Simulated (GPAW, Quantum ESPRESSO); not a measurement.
# Zn K-edge XANES of Zn (Zinc, P6_3/mmc), part 2 of 5

Do two independent programs agree on the Zn K edge of Zn (Zinc, P6_3/mmc)? The same cell and functional are run with XSpectra and with GPAW.

Quantum ESPRESSO 7.5 and GPAW 26.7.0; core-hole supercells, plane-wave PAW LDA.

So far. Step 2 (The field without a hole (Quantum ESPRESSO)): The mesh shows no gap, so the system is treated as a metal and the core electron is put at the Fermi level (neutral cell). Step 3 (Spectrum without a core hole, Zn atom 1 (Quantum …): Main maxima below 30 eV (height): 10.8 eV (1.40) and 17.9 eV (1.16). A K edge sees empty p states on the absorber.

The database entry behind the starting cell differs from later determinations by our own check (about 0.3 % long), so it need not match the best structure at ambient conditions.

## Step 5: The atom with a core hole (Quantum ESPRESSO)

Level of this step: all-electron atom with a core hole and its PAW potential, LDA, scalar-relativistic (Quantum ESPRESSO).

The final state has one core electron fewer, so a PAW data set is made for an atom with that hole.

The input, Zn.lda-dn-kjpaw-1sch.ld1.in:

```
&input
   title='Zn', zed=30., rel=1, iswitch=3, dft='PZ',
   config='1s1 2s2 2p6 3s2 3p6 4s2 4p1 3d10'
/
&inputp
   file_pseudopw='Zn.lda-dn-kjpaw-1sch.UPF', author='',
   lpaw=.true.,
   pseudotype=3,
   lloc=-1,
   rcloc=1.9,
   which_augfun='PSQ',
   rmatch_augfun_nc=.true.,
   nlcc=.true.,
   new_core_ps=.true.,
   rcore=1.0,
   tm=.true.,
   zval=13,
   lgipaw_reconstruction=.true., use_paw_as_gipaw=.true.
/
6
4S  1  0  2.00  0.00  1.08  2.20  0.0
4S  1  0  0.00  6.10  1.08  2.20  0.0
4P  2  1  1.00  0.00  1.08  2.20  0.0
4P  2  1  0.00  6.30  1.08  2.20  0.0
3D  3  2  10.00  0.00  1.08  1.70  0.0
3D  3  2  0.00  -0.80  1.08  1.70  0.0
```

On the command line:

```
> ld1.x < Zn.lda-dn-kjpaw-1sch.ld1.in > Zn.lda-dn-kjpaw-1sch.ld1.out
```

Log:

```text
     [... banner and references ...]
PAW data will be used for GIPAW calculation
     --------------------------- All-electron run ----------------------------

     Zn
     scalar relativistic calculation

     atomic number is 30.00
     dft =PZ   lsd =0 sic =0 latt =0  beta=0.20 tr2=1.0E-14
     Exchange-correlation= PZ
                           (   1   1   0   0   0   0   0)
     mesh =1201 r(mesh) =  99.36527 a.u. xmin = -7.00 dx = 0.01250
     1 Ry =  13.60569312 eV, c = 137.03599908

     n l     nl                  e(Ry)          e(Ha)          e(eV)
     1 0     1S 1( 1.00)      -724.4881      -362.2441     -9857.1634
     2 0     2S 1( 2.00)       -90.5901       -45.2951     -1232.5411
     2 1     2P 1( 6.00)       -80.4858       -40.2429     -1095.0655
[...]
3 2     3D 1(10.00)        -1.4557        -0.7278       -19.8057

     final scf error:  3.6E-15 reached in  34 iterations

     Etot =   -2875.264432 Ry,   -1437.632216 Ha,  -39119.965514 eV

     Ekin =    2912.134958 Ry,    1456.067479 Ha,   39621.614571 eV
     Encl =   -7111.306219 Ry,   -3555.653109 Ha,  -96754.250118 eV
     Eh   =    1445.471467 Ry,     722.735733 Ha,   19666.641192 eV
     Exc  =    -121.564638 Ry,     -60.782319 Ha,   -1653.971159 eV

     normalization and overlap integrals

     s(1S/1S) =  1.000000  <r> =   0.0499  <r2> =    0.0033  r(max) =   0.0329
     s(1S/2S) = -0.004471
     s(1S/3S) = -0.001674
     s(1S/4S) = -0.000442
     s(2S/2S) =  1.000000  <r> =   0.2212  <r2> =    0.0577  r(max) =   0.1848
[...]
s(2P/2P) =  1.000000  <r> =   0.1915  <r2> =    0.0449  r(max) =   0.1475
     s(2P/3P) = -0.000807
     s(2P/4P) = -0.000144
     s(3S/3S) =  1.000000  <r> =   0.6615  <r2> =    0.5057  r(max) =   0.5691
[...]
Encl =   -7111.306219 Ry,   -3555.653109 Ha,  -96754.250118 eV
     Eh   =    1445.471467 Ry,     722.735733 Ha,   19666.641192 eV
     Exc  =    -121.564638 Ry,     -60.782319 Ha,   -1653.971159 eV

     normalization and overlap integrals

[...]
s(2S/4S) = -0.000256
     s(2P/2P) =  1.000000  <r> =   0.1915  <r2> =    0.0449  r(max) =   0.1475
     s(2P/3P) = -0.000807
     s(2P/4P) = -0.000144
     s(3S/3S) =  1.000000  <r> =   0.6615  <r2> =    0.5057  r(max) =   0.5691
     s(3S/4S) = -0.000151
     s(3P/3P) =  1.000000  <r> =   0.6816  <r2> =    0.5485  r(max) =   0.5691
     s(3P/4P) = -0.000090
     s(4S/4S) =  1.000000  <r> =   2.3618  <r2> =    6.4948  r(max) =   1.9132
     s(4P/4P) =  1.000000  <r> =   3.3628  <r2> =   13.6339  r(max) =   2.5189
     s(3D/3D) =  1.000000  <r> =   0.8075  <r2> =    0.8559  r(max) =   0.5280

     ------------------------ End of All-electron run ------------------------

     ---------------------- Testing the pseudopotential ----------------------

     Zn
     scalar relativistic calculation

     atomic number is 30.00   valence charge is 13.00
     dft = SLA  PZ   NOGX NOGC   lsd =0 sic =0 latt =0  beta=0.20 tr2=1.0E-14
     mesh =1201 r(mesh) =  99.36527 xmin = -7.00 dx = 0.01250

     n l     nl             e AE (Ry)        e PS (Ry)    De AE-PS (Ry)
     1 0     4S   1( 2.00)       -0.65924       -0.65924        0.00000
     2 1     4P   1( 1.00)       -0.20414       -0.20414        0.00000
     3 2     3D   1(10.00)       -1.45569       -1.45569        0.00000

     eps = 9.0E-17  iter =  4

     Etot =   -2875.264432 Ry,   -1437.632216 Ha,  -39119.965514 eV
     Etotps =  -248.890816 Ry,    -124.445408 Ha,   -3386.332069 eV

     Ekin =     270.848520 Ry,     135.424260 Ha,    3685.081853 eV
     Encl =    -544.084081 Ry,    -272.042041 Ha,   -7402.641042 eV
     Ehrt =     145.909377 Ry,      72.954688 Ha,    1985.198201 eV
     Ecxc =    -121.564632 Ry,     -60.782316 Ha,   -1653.971080 eV
     (Ecc =     -19.128193 Ry,      -9.564097 Ha,    -260.252324 eV)

     ---------------------- End of pseudopotential test ----------------------
```

Wall time 0.79 s (1 MPI rank of Arm Neoverse V1, shared host); peak memory 0.13 GiB.

Removing the core electron and adding it to the valence shell costs the free atom 9675.6 eV.

## Step 6: Supercell with XCH, Zn atom 1 (Quantum ESPRESSO)

The holes are 6.8 Å apart. The excited electron is kept in the cell, where it fills the lowest empty states and screens the hole.

The input, scf.in:

```
&control
   calculation='scf', prefix='x', pseudo_dir='../pp', outdir='tmp', tprnfor=.true.
/
&system
   ibrav=0, nat=16, ntyp=2, nbnd=120
   ecutwfc=62, ecutrho=410
   occupations='smearing', smearing='mv', degauss=0.015
/
&electrons
   conv_thr=1.6e-07, electron_maxstep=120
   mixing_beta=0.5
/
ATOMIC_SPECIES
Zn0 1.0 Zn.lda-dn-kjpaw-1sch.UPF
Zn 1.0 Zn.lda-dn-kjpaw.UPF
CELL_PARAMETERS angstrom
  -4.00500000 2.31228783 4.96600000
  4.00500000 -2.31228783 4.96600000
  -1.33500000 6.93686348 0.00000000
ATOMIC_POSITIONS crystal
Zn0  0.16666667 0.58333333 0.25000000
Zn   0.66666667 0.08333333 0.25000000
Zn   0.79166667 0.95833333 0.50000000
Zn   0.29166667 0.45833333 0.50000000
Zn   0.91666667 0.83333333 0.75000000
Zn   0.41666667 0.33333333 0.75000000
Zn   0.04166667 0.70833333 0.00000000
Zn   0.54166667 0.20833333 0.00000000
Zn   0.08333333 0.16666667 0.25000000
Zn   0.58333333 0.66666667 0.25000000
Zn   0.70833333 0.54166667 0.50000000
Zn   0.20833333 0.04166667 0.50000000
Zn   0.83333333 0.41666667 0.75000000
Zn   0.33333333 0.91666667 0.75000000
Zn   0.95833333 0.29166667 0.00000000
Zn   0.45833333 0.79166667 0.00000000
K_POINTS automatic
5 5 5 0 0 0
```

On the command line:

```
> OMP_NUM_THREADS=1 mpirun --oversubscribe --bind-to none -np 8 pw.x -nk 8 -in scf.in > scf.out
```

Log:

```text
     [... banner and references ...]
[banner, memory and clock lines left out]
using ibrav=0 with symmetry is DISCOURAGED, use correct ibrav instead

     G-vector sticks info

     bravais-lattice index     =            0
     lattice parameter (alat)  =      12.8234  a.u.
     unit-cell volume          =    1655.1847 (a.u.)^3
     number of atoms/cell      =           16
     number of atomic types    =            2
     number of electrons       =       193.00
     number of Kohn-Sham states=          120
     kinetic-energy cutoff     =      62.0000  Ry
     charge density cutoff     =     410.0000  Ry
     scf convergence threshold =      1.6E-07
     mixing beta               =       0.5000
     number of iterations used =            8  plain     mixing
     Exchange-correlation= SLA  PZ   NOGX NOGC
                           (   1   1   0   0   0   0   0)

     celldm(1)=  12.823411  celldm(2)=   0.000000  celldm(3)=   0.000000
     celldm(4)=   0.000000  celldm(5)=   0.000000  celldm(6)=   0.000000

     crystal axes: (cart. coord. in units of alat)
               a(1) = (  -0.590198   0.340751   0.731816 )
               a(2) = (   0.590198  -0.340751   0.731816 )
               a(3) = (  -0.196733   1.022253   0.000000 )

     reciprocal axes: (cart. coord. in units 2 pi/alat)
               b(1) = ( -0.953070 -0.183418  0.683232 )
               b(2) = (  0.953070  0.183418  0.683232 )
               b(3) = (  0.635380  1.100510  0.000000 )

     PseudoPot. #1 for Zn:     Pseudo is Projector augmented-wave + core cor, Zval = 13.0

     PseudoPot. #2 for Zn:     Pseudo is Projector augmented-wave + core cor, Zval = 12.0

[...]
iteration #  9     ecut=    62.00 Ry     beta= 0.50
     Davidson diagonalization with overlap
     ethr =  1.80E-10,  avg # of iterations =  5.4

     End of self-consistent calculation

          k = 0.0000 0.0000 0.0000 ( 13615 PWs)   bands (ev):

    -4.8054  -4.7797  -4.7792  -4.7763  -4.7759   0.1235   2.0951   2.3309
     2.3731   2.5416   2.5633   2.5705   2.5794   2.5860   2.5868   2.6208
     2.6361   2.6382   2.6938   2.6976   2.7273   2.7347   2.7443   2.7546
[...]
14.0366  14.3902  16.0153  16.1000  16.1349  16.3972  16.4056  16.4344
    16.4559  16.5290  16.5290  17.6833  17.7679  18.1076  18.1481  18.1605

     [... bands of 26 further k-points ...]

     the Fermi energy is    10.7454 ev

!    total energy              =   -3824.85761470 Ry
     total all-electron energy =    -56677.010737 Ry
     estimated scf accuracy    <       0.00000003 Ry
     smearing contrib. (-TS)   =      -0.00058827 Ry
     internal energy E=F+TS    =   -3824.85702643 Ry

     The total energy is F=E-TS. E is the sum of the following terms:
     one-electron contribution =    -963.26466777 Ry
     hartree contribution      =     745.65864343 Ry
     xc contribution           =    -744.17026915 Ry
     ewald contribution        =   -1428.67108089 Ry
     one-center paw contrib.   =   -1434.40965204 Ry

     convergence has been achieved in   9 iterations

     Forces acting on atoms (cartesian axes, Ry/au):

     atom    1 type  1   force =     0.00002029   -0.00001172   -0.00000000
     atom    2 type  2   force =     0.00018900   -0.00010912    0.00000000
     atom    3 type  2   force =     0.00554525   -0.00097181   -0.00000000
[...]
atom   15 type  2   force =     0.00035995   -0.00028611   -0.00287221
     atom   16 type  2   force =     0.00035995   -0.00028611    0.00287221

     Total force =     0.016393     Total SCF correction =     0.000303

     XML data file, charge density, pseudopotentials, collected wavefunctions
```

Wall time 4.9 min (8 MPI ranks); peak memory 0.53 GiB.

Energy with the hole: -771130.015 eV, cores included.

[end of part 2 of 5]

[Banner, clock and machine lines of the logs are left out without a mark of their own.]

[Logs are printed without paths, hosts, clocks, repeated set-up lines and the standing remarks that a program may print on its own settings, such as how far it seeks lower states.]

[Hosts, paths, dates, database ids (printed as entryN), source tags and the programs' standing remarks are cut or masked in the printed files.]

[Lists of maxima count a maximum above −3 eV only where it reaches 4 % of the highest in the window and stands out from its surroundings by 2 % of it (1.5 % where it reaches 55 %); shoulders and weaker maxima are passed over, and of the rest the first, up to two pre-edge ones and the few strongest are named.]
